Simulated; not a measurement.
# From PBEsol to G0W0: ZrSeS (1T monolayer), part 2 of 2

How far does one-shot GW move the PBEsol gap of ZrSeS (1T monolayer)?

PBEsol, then G0W0 on it, plane waves, PAW. Known limits of the many-body steps: finite bands, screening cutoff and k mesh; no spin-orbit coupling in G0W0.

So far. Step 2 (The PBEsol band structure): Over mesh and path the gap is 0.481 eV, from k = Γ to k = (0.500, 0.000, 0.000). The least direct gap found is 1.165 eV, at k = Γ. The program's warnings for this run: xc potential rough in thin density. Step 3 (The quasiparticle correction): Over 6 of 7 irreducible mesh points the G0W0 gap is 1.355 eV, from k = Γ to k = (0.000, -0.500, 0.000). The PBEsol gap of this run on the mesh is 0.480 eV.

In doubt: masses and optical values from hybrid runs of this build are listed as unsure (in some of the runs), which bears on the screening that GW takes from such a start.

### Step 4. Spin-orbit coupling

This run has two-component orbitals with spin-orbit coupling.

This step: DFT, PBEsol with spin-orbit coupling, plane waves, PAW; PAW set soft_1.

Contents of input.yaml:

```yaml
crystal:
  lattice:
    - [3.6593573383, 0.0, 0.0]
    - [-1.8296786691, 3.1690964165, 0.0]
    - [0.0, 0.0, 29.3]
  atoms:
    - { symbol: Zr, position: [0.0, 0.0, 0.5040605163] }
    - { symbol: S, position: [0.3333333333, 0.6666666667, 0.5518313678] }
    - { symbol: Se, position: [0.6666666667, 0.3333333333, 0.4481686322] }
  periodic: [true, true, false]
kpoints:
  mp_grid: { grid: [6, 6, 1] }
  band_path:
    path: [[0.0, 0.0, 0.0], [0.5, 0.0, 0.0], [0.3333333333, 0.3333333333, 0.0]]
    npoints: 1
hamiltonian:
  xc: pbesol
  pseudopotentials: { kind: paw_fr, paw: { folder: soft_1 }, xc_functional: pbe }
scf:
  occupations: { method: fermi_dirac, width: 0.02 }
  n_extra_bands: 10
magnetization:
  noncollinear: true
  spin_orbit: true
output:
  eigenvalues: true
```

Launch:

```console
$ dft run input.yaml --threads 4 --pin off --max-ram 17510MiB --backend cpu --events-out ev --progress --plain --runs-dir out
```

Numbers of over 12 decimals in the logs are rounded to 6 here.

The log of the run:

```text
[...]
non-collinear run that drives no moment, with spin-orbit: no starting moment large enough to seed its density (crystal.atoms[].spin), no starting occupations that ask for one, no magnetisation constraint and no magnetic field, so the semilocal B_xc is pinned to zero
Crystal: 3 atoms, lattice volume = 339.788 Å³
Basis set: ecut = 420 eV, 6577 PW (Γ)
Bands: 44, of which v1, the nominal top of the filled ones, is band 34 counted from 1 (33 counted from 0)
Symmetry: 6 space group operations + 6 with time reversal
[...]
k-points: 7 of 36 (time reversal used)
Projection manifold: j_resolved (fully-relativistic pseudo-atomic orbitals)
[...]
SCF iter   1: F=—  HF=-10443.732423 eV  |F-HF|=—  |Δ(HF+E_count)|=         —  Δρ=1.95e-2  dr2=2.02e0  dr2_m=0.00e0 (ungated)  ethr=3.10e-3  |M|=0.00e0 ∫|m|=0.00e0 μB  |m|>n=0.0e0 m-floor=0.0e0 τ_xc=0.0e0  β_m=0.30  ⟨swp⟩=16.6  Hψ=2369  notcnv=0
[...]
SCF iter  11: F=-10443.079608 eV  HF=-10443.079608 eV  |F-HF|=1.13e-8  |Δ(HF+E_count)|=   7.66e-8  Δρ=1.53e-6  dr2=1.46e-8  dr2_m=0.00e0 (ungated)  ethr=2.94e-10  |M|=0.00e0 ∫|m|=0.00e0 μB  |m|>n=0.0e0 m-floor=0.0e0 τ_xc=0.0e0  ⟨swp⟩=19.3  Hψ=1651  notcnv=0
SCF 1 converged in 11 iterations: F = -10443.079608 eV  dr2 = 1.46e-8
[...]
SCF converged after 11 iterations
Magnetization: |M| = 0.0000 μB,  M = (+0.0000, +0.0000, +0.0000) μB
Absolute magnetization: 0.0000 μB (∫|m|)
  site 0: m = (+0.0000, +0.0000, +0.0000) μB, |m| = 0.0000 μB  (R = 1.05 Å)
  site 1: m = (+0.0000, +0.0000, +0.0000) μB, |m| = 0.0000 μB  (R = 1.05 Å)
  site 2: m = (+0.0000, +0.0000, +0.0000) μB, |m| = 0.0000 μB  (R = 1.10 Å)
Free energy (F): -10443.079608 eV
[...]
Internal energy: -10443.079604 eV  (E = F + TS)
E sigma→0 (E₀):  -10443.079606 eV
Entropy (-TS):   -0.000004 eV (-0.001 meV/atom)
Fermi energy:    -5.429986 eV
[...]
--- Band table (eV; the first three rows and the last of 7) ---
  k-point 0: bands = [... 30 lower, -5.8251, -5.8251, -5.6022, -5.6022, -4.5550, -4.5550, -4.5489, -4.5489, ... 6 higher]
  k-point 1: bands = [... 30 lower, -6.6871, -6.5237, -6.3800, -6.3445, -4.5907, -4.5859, -3.7408, -3.7367, ... 6 higher]
  k-point 2: bands = [... 30 lower, -7.0807, -6.9682, -6.7677, -6.7392, -5.0568, -5.0467, -3.0474, -3.0418, ... 6 higher]
  k-point 6: bands = [... 30 lower, -7.9473, -7.8652, -7.8032, -7.7614, -3.7355, -3.7276, -3.2764, -3.2025, ... 6 higher]
```

Elapsed: 17 s, on 4 threads of Arm Neoverse V1, shared host; peak memory 1.4 GiB.

This step gave:

| Quantity | Value |
| --- | --- |
| gap | 0.3663 eV |
| valence top at | Γ |
| conduction bottom at | M |
| least direct gap | 1.047 eV |
| cell height | 29.30 Å |
| thickness between outer atoms | 3.037 Å |
| ionisation potential (top face) | 5.582 eV |
| electron affinity (top face) | 5.216 eV |

Over mesh and listed points the gap is 0.366 eV, from k = Γ to k = (0.500, 0.000, 0.000). The least direct gap found is 1.047 eV, at k = Γ. PBEsol+SOC against PBEsol: 0.366 − 0.481 = −0.115 eV, with the same mesh, set of files (read in its fully relativistic form for the spin-orbit run) and cutoff, and both edges at the same k points. The spin-orbit run sees mesh and listed points alone, so its gap is an upper bound: the coupling can move an edge off these points, the more so as this crystal has no centre of inversion, and the change over the zone, its sign included where it is small, is not known.

### Step 5. Side by side

Each gap is the least one over the points named; times are wall times on shared hosts, not benchmarks. A G0W0 time includes the run's own self-consistent start. Runs with listed points see these and the mesh alone, so an edge that moves elsewhere is missed. Rows marked * are further runs, not shown as steps, whose inputs differ from the G0W0 step on the same start in the columns given; solver thresholds can differ too. Symmetry makes (0.500, 0.000, 0.000) and (0.000, -0.500, 0.000) one point.

| level | mesh | files, cutoff | bands summed, screening | points | gap (eV) | valence top | conduction bottom | least direct gap (eV) | time |
| --- | --- | --- | --- | --- | --- | --- | --- | --- | --- |
| PBEsol | 6×6×1 | soft_1 PAW, 420 eV | - | mesh and path | 0.481 | Γ | (0.500, 0.000, 0.000) | 1.165 | 6.8 s |
| PBEsol+SOC | 6×6×1 | soft_1 PAW, 420 eV | - | mesh and listed points | 0.366 | Γ | (0.500, 0.000, 0.000) | 1.047 | 17 s |
| G0W0@PBEsol* | 6×6×1 | soft_1 PAW, 420 eV | 219, 41 eV | 6 of 7 irreducible mesh points | 1.267 | Γ | (0.000, -0.500, 0.000) | 2.088 | 72 s |
| G0W0@PBEsol | 6×6×1 | soft_1 PAW, 420 eV | 518, 75 eV | 6 of 7 irreducible mesh points | 1.355 | Γ | (0.000, -0.500, 0.000) | 2.164 | 7.5 min |

### Step 6. Outcome

```
PBEsol gap over mesh and path                       : 0.481 eV, from k = Γ to k = (0.500, 0.000, 0.000)
G0W0@PBEsol gap over 6 of 7 irreducible mesh points : 1.355 eV, from k = Γ to k = (0.000, -0.500, 0.000)
PBEsol+SOC gap over mesh and listed points          : 0.366 eV
GW settings                                         : 6×6×1 mesh, 501 empty bands, screening to 75 eV, PAW set soft_1 files
known limits                                        : finite bands, screening cutoff and k mesh; no spin-orbit coupling in G0W0
```

Over 6 of 7 irreducible mesh points the G0W0 gap is 1.355 eV, from k = Γ to k = (0.000, -0.500, 0.000). The PBEsol gap of this run on the mesh is 0.480 eV. The two states that bound the G0W0 gap lie that far apart at the start, so the correction of the gap is 1.355 − 0.480 = +0.875 eV. The valence state moves by −6.015 − (−5.719) = −0.296 eV and the conduction state by −4.659 − (−5.239) = +0.580 eV, on the run's own scale; with 219 bands the edge states move by −0.002 and +0.785 eV, so the split between the edges depends on the bands and cutoff. Both edges that PBEsol shows over mesh and path lie at k points where levels were corrected. Levels at other points were not corrected, so a lower G0W0 gap elsewhere in the zone is not ruled out. From 219 bands and 41 eV to 518 bands and 75 eV the gap moves by 1.355 − 1.267 = +0.088 eV; bands and screening cutoff rise together, so their parts are not told apart. Two runs can't test a law of convergence, so the limit is not known. G0W0 on other starts in this series, not shown as steps and not all at these settings: 1.757 eV on HSE06 (6×6×1, soft_1 PAW, 249 bands, 45 eV). PBEsol+SOC against PBEsol: 0.366 − 0.481 = −0.115 eV, with the same mesh, set of files (read in its fully relativistic form for the spin-orbit run) and cutoff, and both edges at the same k points. The spin-orbit run sees mesh and listed points alone, so its gap is an upper bound: the coupling can move an edge off these points, the more so as this crystal has no centre of inversion, and the change over the zone, its sign included where it is small, is not known. What spin-orbit coupling does to the G0W0 levels was not computed, so no sum with the G0W0 gap is formed. The G0W0 runs are scalar-relativistic. No pair of G0W0 runs that differ in the mesh alone is shown (6×6×1 is a supercell whose nearest images lie 22 Å apart), so the error from the mesh is not known here. G0W0 is shown with one set of atomic data (soft_1 PAW), so the error from the files is not known here.

[Paths, hosts, dates, memory and timing lines, banners, echoed tables and standing remarks are left out of the program output.]

[Logs are printed without paths, hosts, clocks, repeated set-up lines and the standing remarks that a program may print on its own settings, such as how far it seeks lower states.]

[Runs of the session that timed out or met a known fault of the program may be left out.]

[Cells called generated may have been cut or substituted from an entry of the Crystallography Open Database or the Materials Project.]

[Hosts, paths, dates, database ids (printed as entryN), source tags and the programs' standing remarks are cut or masked in the printed files.]
